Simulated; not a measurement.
# Sr2C (model cell, started as cuprite), mode at Γ of 91.9i cm⁻¹, pattern of space group no. 102: energy from the parent against largest atomic shift, fitted and tested on a withheld row

System: Sr2C (model cell, started as cuprite), mode at Γ of 91.9i cm⁻¹, pattern of space group no. 102, 2 C and 4 Sr in the cell. Cell as run: a = 5.991, b = 5.991, c = 5.991 Å, angles 90.0, 90.0, 90.0°, 6 atoms. From the study “What Sr2C (model cell, started as cuprite) distorts into”.

Method: DFT PBE, scalar-relativistic, plane waves, PAW. Settings shared by all rows: cutoff 420 eV, Methfessel-Paxton occupations, smearing width 0.15 eV. Each path keeps the symmetry of its pattern, so a lower phase may lie along a pattern not tried. The starting cell was built on a prototype and not taken from a measurement, so the phase need not exist.

The table, with one value held back:

```
largest atomic shift (Å)  energy from the parent (meV/atom)
                       0                               0.00
                    0.04                              -0.46
                    0.08                                  ?
                    0.14                              -5.17
                    0.22                             -11.13
                    0.32                             -18.20
                    0.45                             -23.90
                     0.6                             -21.86
```

Q: Fit the rows given and predict the energy from the parent at largest atomic shift = 0.08 Å.

**Law.** Measured from the parent, where it is zero, the energy is expanded in even powers of the amplitude, as for a mode whose two signs are alike. In symbols, E = c2 u² + c4 u⁴ + c6 u⁶, with energy from the parent in meV/atom.

**Fit.** Least squares on 6 rows gives c2 = -268.691, c4 = 964.355 and c6 = -1074.34.

```
largest atomic shift (Å)  computed      fit  computed − fit
                    0.04     -0.46   -0.427          -0.033
                    0.14     -5.17   -4.904          -0.266
                    0.22    -11.13  -10.867          -0.263
                    0.32    -18.20  -18.556           0.356
                    0.45    -23.90  -23.786          -0.114
                     0.6    -21.86  -21.873           0.013
```

The quadratic term is negative, so the parent is unstable along this mode; the fit's minimum lies at u = 0.47 Å, 23.9 meV/atom down.

**Prediction.** At largest atomic shift = 0.08 Å the law predicts -1.680 meV/atom. The computed value is -1.81 meV/atom, 0.130 below the prediction. The row lies between fitted rows, so this is an interpolation. The miss is smaller than the rms residual of the fit, 0.216.

Wall times in the study that this comes from, which may hold more runs than are used here (PBE, Sr2C, 6 atoms, cutoff 420 eV), all on 8 threads of Arm Neoverse V1, shared host:

| run | k-mesh | runs | wall time |
| --- | --- | --- | --- |
| SCF | 4×4×4 | 1 | 1.1 s |
| cell relaxation | 4×4×4 | 1 | 3 s |
| cell relaxation | 6×6×6 | 2 | 2.6 to 5.1 s each |
| DFPT phonons | 6×6×6 | 1 | 23 s |
| SCF | 6×6×6 | 9 | 1.7 to 6 s each |

[Logs are printed without paths, hosts, clocks, repeated set-up lines and the standing remarks that a program may print on its own settings, such as how far it seeks lower states.]

[Hosts, paths, dates, database ids (printed as entryN), source tags and the programs' standing remarks are cut or masked in the printed files.]
